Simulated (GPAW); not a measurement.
## rock-salt (TiN)₁₋ₓ(TiC)ₓ at x = 0.5: the Ti K absorption edge

Aim: the Ti K edge in rock-salt (TiN)₁₋ₓ(TiC)ₓ at x = 0.5, one member of a composition series.

Calculated with GPAW 26.7.0; X-ray absorption from dipole matrix elements to empty bands, plane-wave PAW LDA.

## 1. Starting point

The cell holds 16 atoms: 8 Ti, 4 C and 4 N. Its edges and angles: a = 6.058 Å, b = 6.058 Å, c = 6.058 Å, α = 60.0°, β = 60.0°, γ = 60.0°. 16-atom rock-salt cell, 4 of 8 N sites taken by C at random, lattice constants typed for the ends and interpolated (Vegard).

Coordinates:

```cif
data_structure
_symmetry_space_group_name_H-M 'P 1'
_symmetry_Int_Tables_number 1
_cell_length_a 6.0585
_cell_length_b 6.0585
_cell_length_c 6.0585
_cell_angle_alpha 60.000
_cell_angle_beta 60.000
_cell_angle_gamma 60.000
_cell_volume 157.25
loop_
_atom_site_label
_atom_site_type_symbol
_atom_site_fract_x
_atom_site_fract_y
_atom_site_fract_z
_atom_site_occupancy
Ti1 Ti 0.99970 0.00237 0.00089 1
C2 C 0.74955 0.24901 0.25074 1
Ti3 Ti 0.99984 0.00273 0.50145 1
C4 C 0.75395 0.24984 0.75297 1
Ti5 Ti 0.99969 0.49806 0.99991 1
C6 C 0.74948 0.74903 0.25348 1
Ti7 Ti 0.99888 0.50358 0.49955 1
N8 N 0.74406 0.74794 0.74983 1
Ti9 Ti 0.50135 0.99865 0.99969 1
C10 C 0.24868 0.24850 0.25047 1
Ti11 Ti 0.50065 0.00273 0.50008 1
N12 N 0.24611 0.25174 0.74984 1
Ti13 Ti 0.49932 0.49931 0.00076 1
N14 N 0.25047 0.74999 0.25131 1
Ti15 Ti 0.49690 0.49970 0.50024 1
N16 N 0.25283 0.75125 0.75244 1
```

## 2. Relaxation

Bond lengths around the absorber set the edge shape, so the atoms are relaxed before any spectrum.

Input file relax.py:

```python
import numpy as np
from ase import Atoms
from ase.parallel import parprint, paropen
from gpaw import GPAW, PW, FermiDirac, Mixer, MixerDif, setup_paths
from ase.optimize import BFGS

atoms = Atoms('TiCTiCTiCTiNTiCTiNTiNTiN',
    cell=[[0, 4.284, 4.284],
     [4.284, 0, 4.284],
     [4.284, 4.284, 0]],
    scaled_positions=[[0.999704, 0.002366, 0.000895],
     [0.749548, 0.249007, 0.25074],
     [0.999839, 0.002734, 0.501452],
     [0.753954, 0.249836, 0.752975],
     [0.999691, 0.498065, 0.999911],
     [0.749485, 0.749031, 0.25348],
     [0.998878, 0.503582, 0.49955],
     [0.744059, 0.747938, 0.749829],
     [0.501352, 0.99865, 0.999691],
     [0.24868, 0.248502, 0.250474],
     [0.50065, 0.002733, 0.500077],
     [0.246109, 0.251742, 0.749839],
     [0.49932, 0.499309, 0.000759],
     [0.250473, 0.749989, 0.251309],
     [0.496897, 0.4997, 0.500237],
     [0.252832, 0.751245, 0.752441]],
    pbc=True)
atoms.calc = GPAW(legacy_gpaw=True, mode=PW(500, force_complex_dtype=True), xc='LDA', setups={},
    kpts={'size': (5, 5, 5), 'gamma': True}, occupations=FermiDirac(0.08),
    charge=0, mixer=Mixer(0.1, 5, 50), maxiter=150,
    convergence={'density': 0.0001, 'eigenstates': 1e-6}, txt='relax.txt')
steps = []
opt = BFGS(atoms, logfile='-')
opt.attach(lambda: steps.append([atoms.get_potential_energy(), float(np.linalg.norm(atoms.get_forces(), axis=1).max())]))
done = opt.run(fmax=0.05, steps=30)
out = dict(done=bool(done), steps=steps, frac=atoms.get_scaled_positions().tolist())
import json
with paropen('out.json', 'w') as f:
    json.dump(out, f)
```

The run is started by

```console
$ OMP_NUM_THREADS=1 mpirun -n 4 gpaw python relax.py
```

Numbers of over 12 decimals in the logs are rounded to 6 here.

The program printed:

```text
Input parameters:
  convergence: {density: 0.0001,
                eigenstates: 1e-06}
  kpts: {gamma: True,
         size: (5, 5, 5)}
  maxiter: 150
  mixer: {backend: pulay,
          beta: 0.1,
          method: separate,
          nmaxold: 5,
          weight: 50}
  mode: {ecut: 500.0,
         force_complex_dtype: True,
         name: pw}
  occupations: {fixmagmom: False,
                name: fermi-dirac,
[...]
Forces in eV/Ang:
[...]
14 Ti   -0.00002   -0.00240    0.01174
 15 N    -0.00194    0.00835    0.00051
Step     Time          Energy          fmax
BFGS:    0 02:22:59     -157.860390        0.709462
BFGS:    1 02:24:38     -157.889742        0.535229
BFGS:    2 02:26:18     -157.919801        0.156981
BFGS:    3 02:27:28     -157.921450        0.114148
BFGS:    4 02:28:47     -157.923651        0.052649
BFGS:    5 02:29:29     -157.923826        0.040725
[key lines of the parts left out:]
Converged after 4 iterations.
Dipole moment: (-1.077729, -0.149427, 0.121879) |e|*Ang
Free energy:   -157.923826
Fermi level: 11.06332
```

It took 11 min on 4 MPI ranks of Arm Neoverse V1, shared host; peak memory 0.46 GiB; 44 min of CPU time.

In 5 steps the energy fell by 64 meV (energies extrapolated to zero smearing) and the largest force to 0.041 eV/Å. Atom 8 (N; the text counts from 1, the script from 0) is among those that moved most, by 0.05 Å.

## 3. The field without a hole

A plain self-consistent run shows whether there is a gap, which decides the set-up of the core-hole run.

Input file scf.py:

```python
import numpy as np
from ase import Atoms
from ase.parallel import parprint, paropen
from gpaw import GPAW, PW, FermiDirac, Mixer, MixerDif, setup_paths
from gpaw.test import gen
setup_paths.insert(0, '.')
gen('Ti', name='nch1s', xcname='LDA', corehole=(1, 0, 0), write_xml=True)
from gpaw.mpi import world
world.barrier()

atoms = Atoms('TiCTiCTiCTiNTiCTiNTiNTiN',
    cell=[[0, 4.284, 4.284],
     [4.284, 0, 4.284],
     [4.284, 4.284, 0]],
    scaled_positions=[[0.9983196, 0.0008092, 0.0014806],
     [0.7494623, 0.2502654, 0.2510039],
     [0.9991693, 0.0018112, 0.500575],
     [0.749416, 0.2502006, 0.7508558],
     [0.998853, 0.4995792, 0.0022434],
     [0.7495167, 0.7503741, 0.2506277],
     [0.9986559, 0.5002009, 0.5002674],
     [0.7494984, 0.7503608, 0.7508232],
     [0.5002203, 0.0002671, 0.0013849],
     [0.2494663, 0.2503439, 0.2507593],
     [0.4998969, 0.0010299, 0.4993659],
     [0.249522, 0.2503943, 0.7507781],
     [0.4998275, 0.4985305, 0.0012247],
     [0.249493, 0.7502767, 0.2509708],
     [0.50083, 0.4996907, 0.5004204],
     [0.2493748, 0.7502753, 0.7509059]],
    pbc=True)
atoms.calc = calc = GPAW(legacy_gpaw=True, mode=PW(500, force_complex_dtype=True), xc='LDA', setups={0: 'nch1s'},
    kpts={'size': (5, 5, 5), 'gamma': True}, occupations=FermiDirac(0.05),
    charge=0, mixer=Mixer(0.1, 5, 50), maxiter=150,
    convergence={'density': 0.0001, 'eigenstates': 1e-6}, txt='scf.txt')
energy = atoms.get_potential_energy() + calc.get_reference_energy()
ef = calc.get_fermi_level()
out = dict(energy=energy, fermi=ef, forces=atoms.get_forces().tolist())
parprint(f'all-electron energy {energy:.4f} eV, Fermi level {ef:.4f} eV')
ev = np.array([[calc.get_eigenvalues(k, s) for k in range(len(calc.get_ibz_k_points()))] for s in range(calc.get_number_of_spins())])
out['homo'], out['lumo'], out['counts'] = ev[ev < ef].max(), ev[ev > ef].min(), sorted(set((ev < ef).sum((0, 2)).tolist()))
out['filled'] = (ev[:, 0] < ef).sum(1).tolist()
import json
with paropen('out.json', 'w') as f:
    json.dump(out, f)
```

The run is started by

```console
$ OMP_NUM_THREADS=1 mpirun -n 4 gpaw python scf.py
```

The program printed:

```text
Input parameters:
  convergence: {density: 0.0001,
                eigenstates: 1e-06}
  kpts: {gamma: True,
         size: (5, 5, 5)}
  maxiter: 150
  mixer: {backend: pulay,
          beta: 0.1,
          method: separate,
          nmaxold: 5,
          weight: 50}
  mode: {ecut: 500.0,
         force_complex_dtype: True,
         name: pw}
  occupations: {fixmagmom: False,
                name: fermi-dirac,
                width: 0.05}
  setups: {0: nch1s}

Initialize ...

[... PAW data sets ...]

Reference energy: -195350.300394  # eV

Spin-paired calculation

[... convergence settings ...]
Symmetries present (total): 1
  [... symmetry matrices ...]

125 k-points: 5 x 5 x 5 Monkhorst-Pack grid
63 k-points in the irreducible part of the Brillouin zone
       k-points in crystal coordinates                weights
   0:     0.00000000    0.00000000    0.00000000          1/125
   1:     0.00000000    0.00000000    0.20000000          2/125
   2:     0.00000000    0.00000000    0.40000000          2/125
   3:     0.00000000    0.20000000   -0.40000000          2/125
   4:     0.00000000    0.20000000   -0.20000000          2/125
   5:     0.00000000    0.20000000    0.00000000          2/125
   6:     0.00000000    0.20000000    0.20000000          2/125
   7:     0.00000000    0.20000000    0.40000000          2/125
   8:     0.00000000    0.40000000   -0.40000000          2/125
   9:     0.00000000    0.40000000   -0.20000000          2/125
          ...
  62:     0.40000000    0.40000000    0.40000000          2/125

Wave functions: Plane wave expansion
  Cutoff energy: 500.000 eV
  Number of coefficients (min, max): 3963, 4015
  Pulay-stress correction: 0.000000 eV/Ang^3 (de/decut=0.000000)
  Using FFTW library
  Wavefunction extrapolation:
    Improved wavefunction reuse through dual PAW basis

Occupation numbers: Fermi-Dirac:
  width: 0.0500  # eV

Eigensolver
   Davidson(niter=2)

Densities:
  Coarse grid: 32*32*32 grid
  Fine grid: 64*64*64 grid
  Total Charge: 0.000000

Density mixing:
  Method: separate
  Backend: pulay
  Linear mixing parameter: 0.1
  old densities: 5
  Width of damping distribution: 1.1
  Damping of long wavelength oscillations: 50

[... Hamiltonian set-up ...]
Number of atoms: 16
Number of atomic orbitals: 136
Number of bands in calculation: 84
Number of valence electrons: 132
Bands to converge: occupied

... initialized

Initializing position-dependent things.

Density initialized from atomic densities
Creating initial wave functions:
  84 bands from LCAO basis set

                    Ti    N
              Ti   C
               Ti   C
                   Ti
        Ti    C          N
             Ti   N
              Ti   N
       Ti    C

Atomic positions and initial magnetic moments

Positions:
   0 Ti     0.009810    4.283144    4.280268    ( 0.0000,  0.0000,  0.0000)
   1 C      2.147438    4.285997    4.282833    ( 0.0000,  0.0000,  0.0000)
   2 Ti     2.152222    6.424905    4.288200    ( 0.0000,  0.0000,  0.0000)
   3 C      4.288526    6.427164    4.282358    ( 0.0000,  0.0000,  0.0000)
   4 Ti     2.149808    4.288697    6.419284    ( 0.0000,  0.0000,  0.0000)
   5 C      4.288292    4.284619    6.425532    ( 0.0000,  0.0000,  0.0000)
   6 Ti     4.286006    6.421387    6.421103    ( 0.0000,  0.0000,  0.0000)
[...]
13 N      4.289344    2.143987    4.283013    ( 0.0000,  0.0000,  0.0000)
  14 Ti     4.284476    4.289357    4.286231    ( 0.0000,  0.0000,  0.0000)
  15 N      6.431060    4.285203    4.282501    ( 0.0000,  0.0000,  0.0000)

Unit cell:
           periodic     x           y           z      points  spacing
  1. axis:    yes    0.000000    4.284000    4.284000    32     0.1546
  2. axis:    yes    4.284000    0.000000    4.284000    32     0.1546
  3. axis:    yes    4.284000    4.284000    0.000000    32     0.1546

  Lengths:   6.058491   6.058491   6.058491
  Angles:   60.000000  60.000000  60.000000

Effective grid spacing dv^(1/3) = 0.1687

iter:   1  -176.318219
iter:   2  -164.303989   -0.31  -0.93
iter:   3  -157.001946   +0.52  -1.06
iter:   4  -157.738459   -0.33  -1.61
iter:   5  -158.028507   -1.62  -1.60
iter:   6  -157.870009   -1.44  -1.54
iter:   7  -157.900728   -2.27  -2.38
iter:   8  -157.883318c  -1.83  -2.39
iter:   9  -157.919752c  -1.70  -2.66
iter:  10  -157.934130c  -2.14  -2.42
iter:  11  -157.920946c  -2.89  -2.32
iter:  12  -157.875410c  -2.60  -2.33
iter:  13  -157.875912c  -3.12  -2.67
iter:  14  -157.875931c  -3.53  -2.76
[...]
iter:  24  -157.873398c  -4.38  -3.42
iter:  25  -157.873493c  -4.43  -4.36c
iter:  26  -157.873462c  -5.38  -3.97
iter:  27  -157.873409c  -5.35  -3.99
iter:  28  -157.873430c  -4.94  -4.88c
iter:  29  -157.873415c  -5.89  -4.06c
iter:  30  -157.873420c  -5.80  -4.76c
iter:  31  -157.873416c  -7.42c -4.92c

Converged after 31 iterations.

Dipole moment: (-1.077865, -0.149281, 0.121808) |e|*Ang

Energy contributions relative to reference atoms: (reference = -195350.300394)

Kinetic:       +110.702422
Potential:     -119.831656
External:        +0.000000
XC:            -148.446587
Entropy (-ST):   -0.038838
Local:           -0.278176
SIC:             +0.000000
--------------------------
Free energy:   -157.892835
Extrapolated:  -157.873416

Showing only first 2 kpts
 Kpt  Band  Eigenvalues  Occupancy
  0    64     10.79431    1.99025
  0    65     10.79462    1.99018
  0    66     10.79489    1.99013
  0    67     10.90981    1.90589

  1    64      9.97373    2.00000
  1    65     10.02036    2.00000
  1    66     10.02118    2.00000
  1    67     11.20314    0.10851

Fermi level: 11.06023

No gap
No difference between direct/indirect transitions

Forces in eV/Ang:
  0 Ti   -0.00660   -0.02801   -0.02377
  1 C    -0.01028   -0.00950   -0.00157
  2 Ti   -0.00254   -0.01563   -0.00191
  3 C     0.00643    0.00917    0.00997
  4 Ti    0.01901    0.01639    0.01517
  5 C     0.00997    0.01328   -0.00815
  6 Ti   -0.01577    0.00749   -0.00427
[...]
13 N    -0.00896   -0.00778   -0.00382
 14 Ti   -0.00104    0.00050    0.01320
 15 N    -0.00166    0.00642    0.00757
Scalar-relativistic atomic LDA calculation for Ti (Titanium, Z=22)
Core hole in 1s state (1s occupation: 2.0)
600 radial gridpoints.
|------------------------------------------------|
|------------------------------------------------|
[... the atom generator's iteration count ...]

Energy contributions:
-------------------------
Kinetic:     +858.169401
XC:           -40.035523
Potential:  -1669.760805
-------------------------
Total:       -851.626927

state      eigenvalue         ekin         rmax
-----------------------------------------------
1s^2.0 :  -178.412898   235.142209        0.046
2s^2.0 :   -19.674824    40.676506        0.270
2p^6.0 :   -16.315972    39.591103        0.219
3s^2.0 :    -2.287902     8.427789        0.869
3p^6.0 :    -1.425558     7.161594        0.900
3d^2.0 :    -0.164024     3.704740        0.977
4s^2.0 :    -0.168799     0.875365        2.882
4p^0.0 :    -0.056429     0.465286        3.811
-----------------------------------------------
(units: Bohr and Hartree)

Generating PAW setup
Kinetic energy of the core from tauc = 793.509929
Cutoffs:
rc(s)=2.400
rc(p)=2.000
rc(d)=2.000
rc(vbar)=1.800
rc(comp)=2.300
rc(nct)=2.400

Kinetic energy of the core states: 789.184048
Charge: 0.0
Core electrons: 10.0
Valence electrons: 12.0
Pseudo-core charge: 0.000001
Shape function alpha=1.890
Pseudo-electron charge 6.382666
state    eigenvalue         norm
--------------------------------
3s(2) :    -2.287902     0.302066
4s(2) :    -0.168799     0.990650
3p(6) :    -1.425558     0.436626
4p(0) :    -0.056429     0.981035
3d(2) :    -0.164024     0.588737
*d    :     0.835976
--------------------------------

Diagonalizing with gridspacing h=0.050

state   all-electron     PAW
-------------------------------
3s:      -2.287902    -2.288205
3p:      -1.425558    -1.426242
3d:      -0.164024    -0.164519
*f:                    0.065395
-------------------------------
all-electron energy -195508.1738 eV, Fermi level 11.0602 eV
```

The job ended after 5.5 min (4 MPI ranks; peak memory 0.48 GiB; 22 min of CPU time).

The mesh shows no gap, so the system is treated as a metal and the core electron is put at the Fermi level (neutral cell).

## 4. Cell without a hole, the energy reference

The photon energy needs a difference of total energies, so the cell and mesh of the coming hole run are first run without a hole.

Changes to scf.py since step 3:

```diff
@@ -32,3 +32,3 @@
 atoms.calc = calc = GPAW(legacy_gpaw=True, mode=PW(500, force_complex_dtype=True), xc='LDA', setups={0: 'nch1s'},
-    kpts={'size': (5, 5, 5), 'gamma': True}, occupations=FermiDirac(0.05),
+    kpts={'size': (5, 5, 5), 'gamma': True}, occupations=FermiDirac(0.1),
     charge=0, mixer=Mixer(0.1, 5, 50), maxiter=150,
```

The program printed:

```text
Input parameters:
  convergence: {density: 0.0001,
                eigenstates: 1e-06}
  kpts: {gamma: True,
         size: (5, 5, 5)}
  maxiter: 150
  mixer: {backend: pulay,
          beta: 0.1,
          method: separate,
          nmaxold: 5,
          weight: 50}
  mode: {ecut: 500.0,
         force_complex_dtype: True,
         name: pw}
  occupations: {fixmagmom: False,
                name: fermi-dirac,
[...]
4s(2) :    -0.168799     0.990650
3p(6) :    -1.425558     0.436626
4p(0) :    -0.056429     0.981035
3d(2) :    -0.164024     0.588737
*d    :     0.835976
--------------------------------

Diagonalizing with gridspacing h=0.050

state   all-electron     PAW
-------------------------------
3s:      -2.287902    -2.288205
3p:      -1.425558    -1.426242
3d:      -0.164024    -0.164519
*f:                    0.065395
-------------------------------
all-electron energy -195508.1703 eV, Fermi level 11.0618 eV
[key lines of the parts left out:]
Converged after 20 iterations.
Dipole moment: (-1.077504, -0.149268, 0.121796) |e|*Ang
Free energy:   -157.953656
Fermi level: 11.06181
```

Run time: 3.9 min. Hardware: 4 MPI ranks; peak memory 0.48 GiB; 15 min of CPU time.

Reference energy: -195508.170 eV with the cores included.

(Part 1 of 3 ends here.)

[Banner, clock and machine lines of the logs are left out without a mark of their own.]

[Logs are printed without paths, hosts, clocks, repeated set-up lines and the standing remarks that a program may print on its own settings, such as how far it seeks lower states.]

[Hosts, paths, dates, database ids (printed as entryN), source tags and the programs' standing remarks are cut or masked in the printed files.]

[Lists of maxima count a maximum above −3 eV only where it reaches 4 % of the highest in the window and stands out from its surroundings by 2 % of it (1.5 % where it reaches 55 %); shoulders and weaker maxima are passed over, and of the rest the first, up to two pre-edge ones and the few strongest are named.]
